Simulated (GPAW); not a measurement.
## ethane-1,2-diamine between two Au chains: current against bias, fitted and tested on a withheld row

System: ethane-1,2-diamine between two Au chains, 12 Au, 2 N, 8 H and 2 C in the cell. Cell as run: a = 9.060, b = 9.000, c = 35.929 Å, angles 90.0, 90.0, 90.0°, 24 atoms. From the study “Geometry or basis: what sets the conductance of ethane-1,2-diamine between two Au chains”.

Method: GPAW LCAO, PAW setups; relaxation of the junction within the symmetry of its start, lead ends held; GPAW LCAO, PAW setups; Landauer transmission from Green's functions with principal layers (ASE), zero bias (GPAW 26.7.0). Settings shared by all rows: DZP basis, PBE, grid spacing 0.18 Å, smearing width 0.1 eV, energies (-2, 2, 0.025) eV, broadening 0.0001 eV, 1×1×2 SCF mesh, 15 k-points along the leads, period 7.8 Å, temperature 300 K. The leads kept an estimated spacing and the cell its length, so the junction may be under some tension or compression. The geometry comes from the orbital basis, which tends to overbind, and kept the symmetry of the start, so a structure of lower symmetry may lie lower. Spin-orbit coupling is left out, which matters for the heavy atoms here. Semilocal functionals put molecular levels too near the Fermi level, so such conductances usually come out too high, and chain electrodes have a sharper density of states than real ones. The currents use the zero-bias T(E) throughout, which holds only while the bias is small against the distance to the nearest feature.

Current through one cell, from the zero-bias transmission. not self-consistent under bias; the bias window is split evenly.

Results; the value marked ? is withheld:

```tsv
bias (V)	current (μA)
0.1	0.069
0.2	0.135
0.5	0.333
1	0.723
1.5	?
2	1.753
```

Fit the rows given and predict the current at bias = 1.5 V.

**Law.** With a transmission fixed at zero bias and a window split evenly, the current is odd in the bias: the first term is the conductance and the next ones follow the change of the transmission across the window. In symbols, I = c1 V + c3 V³ + c5 V⁵, with current in μA.

**Fit.** Least squares on 5 rows gives c1 = 0.65394, c3 = 0.072979 and c5 = -0.0043341.

```tsv
bias (V)	computed	fit	computed − fit
0.1	0.069	0.0655	0.0035
0.2	0.135	0.1314	0.0036
0.5	0.333	0.3360	-0.0030
1	0.723	0.7226	0.0004
2	1.753	1.7530	0.0000
```

In this fit the linear term is a conductance of 0.00844 G₀ (G₀ = 77.48 μS).

**Prediction.** At bias = 1.5 V the law predicts 1.1943 μA. The computed value is 1.200 μA, 0.0057 above the prediction (0.5 % of it). The row lies between fitted rows, so this is an interpolation. The miss is 2.2 times the rms residual of the fit, 0.0026.

Run time: 67 s on 1 thread of Arm Neoverse V1, shared host (GPAW, transmission, PBE, LCAO, H4Au6CN, 24 atoms, k-mesh 1×1×2, basis dzp, transverse mesh 1×1).

[Logs are printed without paths, hosts, clocks, repeated set-up lines and the standing remarks that a program may print on its own settings, such as how far it seeks lower states.]

[Hosts, paths, dates, database ids (printed as entryN), source tags and the programs' standing remarks are cut or masked in the printed files.]
